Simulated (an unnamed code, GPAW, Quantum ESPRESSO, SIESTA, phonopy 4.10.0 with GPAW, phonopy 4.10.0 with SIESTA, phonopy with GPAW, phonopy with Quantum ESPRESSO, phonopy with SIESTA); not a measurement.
# Cs3HO (Pm-3m): frozen phonons in the unit cell, part 2 of 2

Aim: the zone-centre modes of Cs3HO (Pm-3m) from the forces on displaced atoms, in more than one program.

Quantum ESPRESSO 7.5; DFT LDA, scalar-relativistic, plane waves, JTH PAW pseudopotentials (first level; the others are named where they enter).

So far, highest optical zone-centre mode (no LO-TO term) (cm⁻¹): step 5 (from forces to phonons, Quantum ESPRESSO LDA (own cell)) 109.

The structure was built from a prototype and need not be the compound's stable phase.

## (7) Force constants by phonopy, GPAW LDA

Level of this step: DFT LDA, scalar-relativistic, plane waves, GPAW PAW setups (phonopy 4.10.0 with GPAW).

phonons.py

```python
import numpy as np
import phonopy

ph = phonopy.load('phonopy_disp.yaml', produce_fc=False, is_nac=False)
f = np.load('forces.npy')
ph.forces = f - f.mean(axis=1, keepdims=True)
ph.produce_force_constants()
ph.symmetrize_force_constants()
ph.run_qpoints([[0, 0, 0]])
print('THz', np.round(ph.qpoints.frequencies[0], 3))
ph.set_irreps([0, 0, 0], degeneracy_tolerance=0.05)
ph.show_irreps()
```

Run with:

```
python phonons.py
```

What it wrote:

```text
THz [-4.915 -4.915 -4.915 -1.42  -1.42  -1.42  -1.019 -1.019 -1.019 -0.
  0.     0.     3.149  3.149  3.149]

-------------------------------
  Irreducible representations
-------------------------------
q-point: [0. 0. 0.]
Point group: m-3m
Point group at q-point: m-3m

Original rotation matrices:

     1         2         3         4         5         6
 --------  --------  --------  --------  --------  --------
  1  0  0  -1  0  0   0 -1  0   0  1  0  -1  0  0   1  0  0
  0  1  0   0 -1  0   1  0  0  -1  0  0   0 -1  0   0  1  0
  0  0  1   0  0 -1   0  0  1   0  0 -1   0  0  1   0  0 -1

     7         8         9        10        11        12
 --------  --------  --------  --------  --------  --------
  0  1  0   0 -1  0   1  0  0  -1  0  0   0 -1  0   0  1  0
 -1  0  0   1  0  0   0 -1  0   0  1  0  -1  0  0   1  0  0
  0  0  1   0  0 -1   0  0 -1   0  0  1   0  0 -1   0  0  1

    13        14        15        16        17        18
 --------  --------  --------  --------  --------  --------
 -1  0  0   1  0  0   0  1  0   0 -1  0   0  0  1   0  0 -1
  0  1  0   0 -1  0   1  0  0  -1  0  0   1  0  0  -1  0  0
  0  0 -1   0  0  1   0  0 -1   0  0  1   0  1  0   0 -1  0

    19        20        21        22        23        24
 --------  --------  --------  --------  --------  --------
  0  0  1   0  0 -1   0  0  1   0  0 -1   0  0  1   0  0 -1
  0 -1  0   0  1  0  -1  0  0   1  0  0   0  1  0   0 -1  0
  1  0  0  -1  0  0   0 -1  0   0  1  0  -1  0  0   1  0  0

    25        26        27        28        29        30
 --------  --------  --------  --------  --------  --------
  0  0 -1   0  0  1   0  0 -1   0  0  1   0  0 -1   0  0  1
  1  0  0  -1  0  0   0 -1  0   0  1  0  -1  0  0   1  0  0
  0 -1  0   0  1  0  -1  0  0   1  0  0   0  1  0   0 -1  0

    31        32        33        34        35        36
 --------  --------  --------  --------  --------  --------
  0  0 -1   0  0  1   0  1  0   0 -1  0   1  0  0  -1  0  0
[...]
37        38        39        40        41        42
 --------  --------  --------  --------  --------  --------
[...]
43        44        45        46        47        48
 --------  --------  --------  --------  --------  --------
[...]
Transformation matrix:

 1.000  0.000  0.000
 0.000  1.000  0.000
 0.000  0.000  1.000

Rotation matrices after transformation matrix:

     E         i        C4        S4       C4^2       sgh
 --------  --------  --------  --------  --------  --------
[...]
C4        S4       C4^2       sgh       C2        sgd
 --------  --------  --------  --------  --------  --------
[...]
C4^2       sgh       C2        sgd       C3        S6
 --------  --------  --------  --------  --------  --------
[...]
C2        sgd       C3        S6        C4        S4
 --------  --------  --------  --------  --------  --------
[...]
C3        S6        C2        sgd       C3        S6
 --------  --------  --------  --------  --------  --------
[...]
C4        S4        C3        S6        C4        S4
 --------  --------  --------  --------  --------  --------
[...]
0  1  0   0 -1  0   0  0  1   0  0 -1   0  0  1   0  0 -1
  1  0  0  -1  0  0   1  0  0  -1  0  0   0 -1  0   0  1  0

    C3        S6        C2        sgd       C3        S6
 --------  --------  --------  --------  --------  --------
  0 -1  0   0  1  0  -1  0  0   1  0  0   0 -1  0   0  1  0
  0  0  1   0  0 -1   0  0  1   0  0 -1   0  0 -1   0  0  1
 -1  0  0   1  0  0   0  1  0   0 -1  0   1  0  0  -1  0  0

    C2        sgd       C3        S6        C4        S4
 --------  --------  --------  --------  --------  --------
 -1  0  0   1  0  0   0  1  0   0 -1  0   1  0  0  -1  0  0
  0  0 -1   0  0  1   0  0 -1   0  0  1   0  0 -1   0  0  1
  0 -1  0   0  1  0  -1  0  0   1  0  0   0  1  0   0 -1  0

Character table:

  1 (  -4.915): T1u
    ( 3,   0.0) ( 3, 180.0) ( 1,   0.0) ( 1, 180.0) ( 1, 180.0) ( 1,   0.0)
    ( 1,   0.0) ( 1, 180.0) ( 1, 180.0) ( 1,   0.0) ( 1, 180.0) ( 1,   0.0)
    ( 1, 180.0) ( 1,   0.0) ( 1, 180.0) ( 1,   0.0) ( 0,   0.0) ( 0,   0.0)
    ( 1, 180.0) ( 1,   0.0) ( 0,   0.0) ( 0,   0.0) ( 1,   0.0) ( 1, 180.0)
    ( 0,   0.0) ( 0,   0.0) ( 1, 180.0) ( 1,   0.0) ( 0,   0.0) ( 0,   0.0)
    ( 1,   0.0) ( 1, 180.0) ( 0,   0.0) ( 0,   0.0) ( 1,   0.0) ( 1, 180.0)
    ( 0,   0.0) ( 0,   0.0) ( 1, 180.0) ( 1,   0.0) ( 0,   0.0) ( 0,   0.0)
    ( 1, 180.0) ( 1,   0.0) ( 0,   0.0) ( 0,   0.0) ( 1,   0.0) ( 1, 180.0)

  4 (  -1.420): T1u
    ( 3,   0.0) ( 3, 180.0) ( 1,   0.0) ( 1, 180.0) ( 1, 180.0) ( 1,   0.0)
    ( 1,   0.0) ( 1, 180.0) ( 1, 180.0) ( 1,   0.0) ( 1, 180.0) ( 1,   0.0)
    ( 1, 180.0) ( 1,   0.0) ( 1, 180.0) ( 1,   0.0) ( 0,   0.0) ( 0,   0.0)
    ( 1, 180.0) ( 1,   0.0) ( 0,   0.0) ( 0,   0.0) ( 1,   0.0) ( 1, 180.0)
    ( 0,   0.0) ( 0,   0.0) ( 1, 180.0) ( 1,   0.0) ( 0,   0.0) ( 0,   0.0)
    ( 1,   0.0) ( 1, 180.0) ( 0,   0.0) ( 0,   0.0) ( 1,   0.0) ( 1, 180.0)
    ( 0,   0.0) ( 0,   0.0) ( 1, 180.0) ( 1,   0.0) ( 0,   0.0) ( 0,   0.0)
    ( 1, 180.0) ( 1,   0.0) ( 0,   0.0) ( 0,   0.0) ( 1,   0.0) ( 1, 180.0)

  7 (  -1.019): T2u
[...]
10 (  -0.000): T1u
[...]
13 (   3.149): T1u
    ( 3,   0.0) ( 3, 180.0) ( 1,   0.0) ( 1, 180.0) ( 1, 180.0) ( 1,   0.0)
    ( 1,   0.0) ( 1, 180.0) ( 1, 180.0) ( 1,   0.0) ( 1, 180.0) ( 1,   0.0)
    ( 1, 180.0) ( 1,   0.0) ( 1, 180.0) ( 1,   0.0) ( 0,   0.0) ( 0,   0.0)
    ( 1, 180.0) ( 1,   0.0) ( 0,   0.0) ( 0,   0.0) ( 1,   0.0) ( 1, 180.0)
    ( 0,   0.0) ( 0,   0.0) ( 1, 180.0) ( 1,   0.0) ( 0,   0.0) ( 0,   0.0)
    ( 1,   0.0) ( 1, 180.0) ( 0,   0.0) ( 0,   0.0) ( 1,   0.0) ( 1, 180.0)
    ( 0,   0.0) ( 0,   0.0) ( 1, 180.0) ( 1,   0.0) ( 0,   0.0) ( 0,   0.0)
    ( 1, 180.0) ( 1,   0.0) ( 0,   0.0) ( 0,   0.0) ( 1,   0.0) ( 1, 180.0)
```

Numbers from this step:

```yaml
highest_optical_zone_centre_mode_no_lo_to_term: 105.0 cm⁻¹
lowest_optical_zone_centre_mode: -163.9 cm⁻¹
```

No LO-TO term; unit eigenvectors of the mass-weighted matrix. Modes at Γ, with each element's share of the kinetic energy (negative means imaginary):

| mode | frequency (cm⁻¹) | symmetry | H % | O % | Cs % |
| --- | --- | --- | --- | --- | --- |
| 1 | -163.9 | T1u | 73 | 16 | 11 |
| 2 | -163.9 | T1u | 73 | 16 | 11 |
| 3 | -163.9 | T1u | 73 | 16 | 11 |
| 4 | -47.4 | T1u | 26 | 58 | 17 |
| 5 | -47.4 | T1u | 26 | 58 | 17 |
| 6 | -47.4 | T1u | 26 | 58 | 17 |
| 7 | -34.0 | T2u | 0 | 0 | 100 |
| 8 | -34.0 | T2u | 0 | 0 | 100 |
| 9 | -34.0 | T2u | 0 | 0 | 100 |
| 10 | 0.0 | T1u | 0 | 4 | 96 |
| 11 | 0.0 | T1u | 0 | 4 | 96 |
| 12 | 0.0 | T1u | 0 | 4 | 96 |
| 13 | 105.0 | T1u | 1 | 23 | 77 |
| 14 | 105.0 | T1u | 1 | 23 | 77 |
| 15 | 105.0 | T1u | 1 | 23 | 77 |

Displacements in mode 1 (-163.9 cm⁻¹), the largest set to 1:
```
H1   0.00  0.05  1.00
O2   0.00  0.01  0.12
Cs3  0.00  0.00  0.02
Cs4  0.00  0.00 -0.02
Cs5  0.00  0.00 -0.02
```

Displacements in mode 4 (-47.4 cm⁻¹), the largest set to 1:
```
H1   0.00 -0.01 -1.00
O2   0.00  0.01  0.37
Cs3  0.00  0.00  0.04
Cs4  0.00  0.00 -0.04
Cs5  0.00  0.00 -0.04
```

The highest optical mode goes from 109 cm⁻¹ in the first level to 105 cm⁻¹ in the same cell.

## (8) Side by side: Quantum ESPRESSO LDA JTH PAW 50 (own cell) and GPAW LDA 650

Both runs label their modes, so like is set beside like.

Worked out from the results:

```yaml
root_mean_square_difference: 2.94 cm⁻¹
largest_difference: 4.1 cm⁻¹
```

Optical modes, paired by symmetry label. Frequencies side by side, by row:

| q (reciprocal lattice) | mode | Quantum ESPRESSO LDA JTH PAW 50 (own cell) (cm⁻¹) | GPAW LDA 650 (cm⁻¹) |
| --- | --- | --- | --- |
| 0 0 0 | 1 | -162.2 | -163.9 |
| 0 0 0 | 2 | -162.2 | -163.9 |
| 0 0 0 | 3 | -162.2 | -163.9 |
| 0 0 0 | 4 | -43.5 | -47.35 |
| 0 0 0 | 5 | -43.5 | -47.35 |
| 0 0 0 | 6 | -43.5 | -47.35 |
| 0 0 0 | 7 | -34.12 | -34 |
| 0 0 0 | 8 | -34.12 | -34 |
| 0 0 0 | 9 | -34.12 | -34 |
| 0 0 0 | 13 | 109.1 | 105 |
| 0 0 0 | 14 | 109.1 | 105 |
| 0 0 0 | 15 | 109.1 | 105 |

The largest difference on the solved modes is 4.1 cm⁻¹, 2.5 % of the first level's largest frequency in size, on a mode that goes from 109 to 105 cm⁻¹.

## (9) The level's own cell, SIESTA PBEsol DZP

A level has its own equilibrium cell, which is sought here; levels that aren't relaxed below take the first one's cell. Strictly confined atomic orbitals (DZP) keep the basis small; forces then carry an error of the basis and a ripple from the real-space grid.

This step: DFT PBEsol, numerical atomic orbitals (DZP), PseudoDojo norm-conserving pseudopotentials converted to PSML (SIESTA 5.4.2).

relax.py

```python
import os
import numpy as np
from ase.io import read, write
from ase.units import Rydberg
from ase.calculators.siesta import Siesta
from ase.calculators.siesta.parameters import Species
from ase.constraints import FixSymmetry
from ase.optimize import BFGS
from ase.filters import FrechetCellFilter

def calculator(label):
    return Siesta(label='siesta', directory=label, command='mpirun -n 2 siesta < PREFIX.fdf > PREFIX.out', xc='PBEsol', basis_set='DZP',
                  energy_shift=0.002 * Rydberg, mesh_cutoff=800 * Rydberg, spin='non-polarized', pseudo_path=os.path.abspath('pseudo'), symlink_pseudos=True,
                  species=[Species(symbol=e, basis_set='DZP', pseudopotential=e + '.psml') for e in ['H', 'O', 'Cs']],
                  fdf_arguments={'kgrid.MonkhorstPack': ['4 0 0 0.0', '0 4 0 0.0', '0 0 4 0.0'], 'SCF.DM.Tolerance': 1e-6, 'MaxSCFIterations': 200, 'SCF.MustConverge': True,
                                 'ElectronicTemperature': '0.01 eV', 'SCF.Mixer.Weight': 0.2, 'SCF.Mixer.History': 8, 'Diag.ParallelOverK': True,
                                 'Grid.CellSampling': ['0.5 0.5 0.0', '0.5 0.0 0.5', '0.0 0.5 0.5']})

atoms = read('POSCAR')
atoms.set_constraint(FixSymmetry(atoms, symprec=1e-3))
atoms.calc = calculator('relax')
opt = BFGS(FrechetCellFilter(atoms), trajectory='relax.traj')
if not opt.run(fmax=0.002, steps=80):
    raise RuntimeError('relaxation not converged')
print('cell', atoms.cell.cellpar().round(4), 'volume per atom', round(atoms.get_volume() / len(atoms), 4))
```

POSCAR

```
H  O  Cs
 1.0000000000000000
     5.6052399000000026    0.0000000000000000    0.0000000000000000
     0.0000000000000000    5.6052399000000026    0.0000000000000000
     0.0000000000000000    0.0000000000000000    5.6052399000000026
 H   O   Cs 
   1   1   3
Direct
  0.0000000000000000  0.0000000000000000  0.0000000000000000
  0.5000000000000000  0.5000000000000000  0.5000000000000000
  0.5000000000000000  0.5000000000000000  0.0000000000000000
  0.5000000000000000  0.0000000000000000  0.5000000000000000
  0.0000000000000000  0.5000000000000000  0.5000000000000000
```

Run with:

```
python relax.py
```

What it wrote:

```text

```

The run was cut off at its time limit.

The time allotted to this level ran out, so this level gives no phonons.

## (10) Forces on displaced atoms, SIESTA PBEsol TZP

Strictly confined atomic orbitals (TZP) keep the basis small; forces then carry an error of the basis and a ripple from the real-space grid.

This step: DFT PBEsol, numerical atomic orbitals (TZP), PseudoDojo norm-conserving pseudopotentials converted to PSML (SIESTA 5.4.2).

forces.py

```python
import os
import numpy as np
from ase.io import read, write
from ase.units import Rydberg
from ase.calculators.siesta import Siesta
from ase.calculators.siesta.parameters import Species
from glob import glob

def calculator(label):
    return Siesta(label='siesta', directory=label, command='mpirun -n 2 siesta < PREFIX.fdf > PREFIX.out', xc='PBEsol', basis_set='TZP',
                  energy_shift=0.005 * Rydberg, mesh_cutoff=800 * Rydberg, spin='non-polarized', pseudo_path=os.path.abspath('pseudo'), symlink_pseudos=True,
                  species=[Species(symbol=e, basis_set='TZP', pseudopotential=e + '.psml') for e in ['H', 'O', 'Cs']],
                  fdf_arguments={'kgrid.MonkhorstPack': ['4 0 0 0.0', '0 4 0 0.0', '0 0 4 0.0'], 'SCF.DM.Tolerance': 1e-6, 'MaxSCFIterations': 200, 'SCF.MustConverge': True,
                                 'ElectronicTemperature': '0.01 eV', 'SCF.Mixer.Weight': 0.2, 'SCF.Mixer.History': 8, 'Diag.ParallelOverK': True,
                                 'Grid.CellSampling': ['0.5 0.5 0.0', '0.5 0.0 0.5', '0.0 0.5 0.5']})

forces = []
for name in sorted(glob('POSCAR-*')):
    atoms = read(name, format='vasp')
    atoms.calc = calculator(name.replace('POSCAR', 'disp'))
    forces.append(atoms.get_forces())
    print(name, 'energy', round(atoms.get_potential_energy(), 6), 'eV  largest force', round(float(abs(forces[-1]).max()), 5), 'eV/A', flush=True)
np.save('forces.npy', np.array(forces))
```

POSCAR is that of step 9.

displace.py

```python
import phonopy
from phonopy.interface.calculator import read_crystal_structure, write_supercells_with_displacements

cell, info = read_crystal_structure('POSCAR', interface_mode='vasp')
ph = phonopy.Phonopy(cell, supercell_matrix=[1, 1, 1], primitive_matrix='P')
ph.generate_displacements(distance=0.02)
write_supercells_with_displacements('vasp', ph.supercell, ph.supercells_with_displacements)
ph.save('phonopy_disp.yaml')
print(len(ph.supercells_with_displacements), 'displaced supercells of', len(ph.supercell), 'atoms')
```

Run with:

```
python displace.py
python forces.py
```

What it wrote:

```text
POSCAR-001 energy -2369.248613 eV  largest force 0.00732 eV/A
POSCAR-002 energy -2369.247884 eV  largest force 0.07202 eV/A
POSCAR-003 energy -2369.248054 eV  largest force 0.07605 eV/A
```

Numbers from this step:

```yaml
net_force_left_over_by_displaced_cell: 3.00e-5, 8.30e-4, 2.00e-5 eV/Å
```

The largest force components lie between 0.0073 and 0.076 eV/Å.

## (11) Force constants by phonopy, SIESTA PBEsol TZP

phonons.py is that of step 7.

Run with:

```
python phonons.py
```

What it wrote:

```text
THz [-3.428 -3.428 -3.428 -0.824 -0.824 -0.824 -0.     0.     0.     4.194
  4.194  4.194  7.917  7.917  7.917]

-------------------------------
  Irreducible representations
-------------------------------
q-point: [0. 0. 0.]
Point group: m-3m
Point group at q-point: m-3m

Original rotation matrices:

     1         2         3         4         5         6
 --------  --------  --------  --------  --------  --------
  1  0  0  -1  0  0   0 -1  0   0  1  0  -1  0  0   1  0  0
  0  1  0   0 -1  0   1  0  0  -1  0  0   0 -1  0   0  1  0
  0  0  1   0  0 -1   0  0  1   0  0 -1   0  0  1   0  0 -1

     7         8         9        10        11        12
 --------  --------  --------  --------  --------  --------
[...]
13        14        15        16        17        18
 --------  --------  --------  --------  --------  --------
[...]
37        38        39        40        41        42
[...]
43        44        45        46        47        48
[...]
Transformation matrix:

 1.000  0.000  0.000
 0.000  1.000  0.000
[...]
C2        sgd       C3        S6        C4        S4
[...]
C3        S6        C2        sgd       C3        S6
[...]
C4        S4        C3        S6        C4        S4
[...]
C3        S6        C2        sgd       C3        S6
 --------  --------  --------  --------  --------  --------
[...]
C2        sgd       C3        S6        C4        S4
 --------  --------  --------  --------  --------  --------
[...]
0  0 -1   0  0  1   0  0 -1   0  0  1   0  0 -1   0  0  1
  0 -1  0   0  1  0  -1  0  0   1  0  0   0  1  0   0 -1  0

Character table:

  1 (  -3.428): T1u
    ( 3,   0.0) ( 3, 180.0) ( 1,   0.0) ( 1, 180.0) ( 1, 180.0) ( 1,   0.0)
    ( 1,   0.0) ( 1, 180.0) ( 1, 180.0) ( 1,   0.0) ( 1, 180.0) ( 1,   0.0)
    ( 1, 180.0) ( 1,   0.0) ( 1, 180.0) ( 1,   0.0) ( 0,   0.0) ( 0,   0.0)
[...]
4 (  -0.824): T2u
[...]
7 (  -0.000): T1u
[...]
10 (   4.194): T1u
[...]
13 (   7.917): T1u
[...]
( 0,   0.0) ( 0,   0.0) ( 1, 180.0) ( 1,   0.0) ( 0,   0.0) ( 0,   0.0)
    ( 1, 180.0) ( 1,   0.0) ( 0,   0.0) ( 0,   0.0) ( 1,   0.0) ( 1, 180.0)
```

Worked out from the results:

```yaml
highest_optical_zone_centre_mode_no_lo_to_term: 264.1 cm⁻¹
lowest_optical_zone_centre_mode: -114.3 cm⁻¹
```

No LO-TO term; unit eigenvectors of the mass-weighted matrix. Modes at Γ, with each element's share of the kinetic energy (negative means imaginary):

| mode | frequency (cm⁻¹) | symmetry | H % | O % | Cs % |
| --- | --- | --- | --- | --- | --- |
| 1 | -114.3 | T1u | 58 | 7 | 35 |
| 2 | -114.3 | T1u | 58 | 7 | 35 |
| 3 | -114.3 | T1u | 58 | 7 | 35 |
| 4 | -27.5 | T2u | 0 | 0 | 100 |
| 5 | -27.5 | T2u | 0 | 0 | 100 |
| 6 | -27.5 | T2u | 0 | 0 | 100 |
| 7 | 0.0 | T1u | 0 | 4 | 96 |
| 8 | 0.0 | T1u | 0 | 4 | 96 |
| 9 | 0.0 | T1u | 0 | 4 | 96 |
| 10 | 139.9 | T1u | 38 | 0 | 62 |
| 11 | 139.9 | T1u | 38 | 0 | 62 |
| 12 | 139.9 | T1u | 38 | 0 | 62 |
| 13 | 264.1 | T1u | 4 | 89 | 7 |
| 14 | 264.1 | T1u | 4 | 89 | 7 |
| 15 | 264.1 | T1u | 4 | 89 | 7 |

Displacements in mode 1 (-114.3 cm⁻¹), the largest set to 1:
```
H1   1.00 -0.14  0.00
O2   0.08 -0.01  0.00
Cs3 -0.03  0.00  0.00
Cs4 -0.03 -0.01  0.00
Cs5  0.05  0.00  0.00
```

Displacements in mode 4 (-27.5 cm⁻¹), the largest set to 1:
```
H1   0.00  0.00  0.00
O2   0.00  0.00  0.00
Cs3 -1.00  0.34  0.00
Cs4  1.00  0.00  0.16
Cs5  0.00 -0.34 -0.16
```

The highest optical mode goes from 109 cm⁻¹ in the first level to 264 cm⁻¹ in the same cell, which was relaxed with LDA and not with PBEsol.

## (12) Side by side: Quantum ESPRESSO LDA JTH PAW 50 (own cell) and SIESTA PBEsol TZP

The SIESTA run has an energy shift of 0.005 Ry.

Worked out from the results:

```
root-mean-square difference : 122.5 cm⁻¹
largest difference          : 183.4 cm⁻¹
```

Optical modes, paired by symmetry label. Frequencies side by side, by row:

| q (reciprocal lattice) | mode | Quantum ESPRESSO LDA JTH PAW 50 (own cell) (cm⁻¹) | SIESTA PBEsol TZP (cm⁻¹) |
| --- | --- | --- | --- |
| 0 0 0 | 1 | -162.2 | -114.3 |
| 0 0 0 | 2 | -162.2 | -114.3 |
| 0 0 0 | 3 | -162.2 | -114.3 |
| 0 0 0 | 4 | -43.5 | 139.9 |
| 0 0 0 | 5 | -43.5 | 139.9 |
| 0 0 0 | 6 | -43.5 | 139.9 |
| 0 0 0 | 7 | -34.12 | -27.48 |
| 0 0 0 | 8 | -34.12 | -27.48 |
| 0 0 0 | 9 | -34.12 | -27.48 |
| 0 0 0 | 13 | 109.1 | 264.1 |
| 0 0 0 | 14 | 109.1 | 264.1 |
| 0 0 0 | 15 | 109.1 | 264.1 |

The largest difference on the solved modes is 183.4 cm⁻¹, 113 % of the first level's largest frequency in size, on a mode that goes from 44i to 140 cm⁻¹.

## (13) All levels side by side

Results are set side by side.

Optical modes at the zone centre, no LO-TO term. Levels:

| level | volume (Å³/atom) | highest (cm⁻¹) | median (cm⁻¹) | lowest optical (cm⁻¹) | imaginary modes |
| --- | --- | --- | --- | --- | --- |
| Quantum ESPRESSO LDA JTH PAW 50 (own cell) | 35.22 | 109.1 | -38.8 | -162.2 | 9 |
| GPAW LDA 650 | 35.22 | 105 | -40.7 | -163.9 | 9 |
| SIESTA PBEsol TZP | 35.22 | 264.1 | 56.2 | -114.3 | 6 |

The highest mode spans 105.0 to 264.1 cm⁻¹ over the rows.

## (14) Results

```yaml
space_group_after_relaxation: Pm-3m
highest_and_lowest_optical_mode_quantum_espresso_lda_jth_paw_50_own_cell: 109 and -162 cm⁻¹
highest_and_lowest_optical_mode_gpaw_lda_650: 105 and -164 cm⁻¹
highest_and_lowest_optical_mode_siesta_pbesol_tzp: 264 and -114 cm⁻¹
highest_optical_zone_centre_mode_no_lo_to_term_first_level: 109.1 cm⁻¹
```

With Quantum ESPRESSO LDA the optical modes of Cs3HO at the zone centre run from 162i to 109 cm⁻¹, so the structure is a saddle point at this level. Without the LO-TO term the highest polar mode is the transverse one. In the first level's cell, GPAW LDA 650 misses Quantum ESPRESSO LDA JTH PAW 50 by 1.8 %, and SIESTA PBEsol TZP, the farthest, misses it by 75 % of its largest frequency in size (root mean square). GPAW LDA 650 and SIESTA PBEsol TZP stand 77 % apart by the same measure. Imaginary modes count as negative numbers here; near zero a small change of the force constants moves a frequency far, so these shares overstate differences in soft modes and another measure could rank the levels otherwise. No phonons were obtained from SIESTA PBEsol DZP. Every level has imaginary modes at the zone centre, so this structure is a saddle point. No LO-TO term was added to the displaced-cell results, so polar modes near Γ lack their splitting. These are harmonic frequencies at zero temperature: anharmonic shifts and linewidths and thermal expansion are left out. Spin-orbit coupling is left out, which can matter for the heavy elements here. The unnamed code's run uses PAW files made for PBE under another functional. The structure is a hypothetical one, built on a prototype.

[Host names and launcher messages were left out of these logs when they were recorded.]

[Logs are printed without paths, hosts, clocks, repeated set-up lines and the standing remarks that a program may print on its own settings, such as how far it seeks lower states.]

[Hosts, paths, dates, database ids (printed as entryN), source tags and the programs' standing remarks are cut or masked in the printed files.]
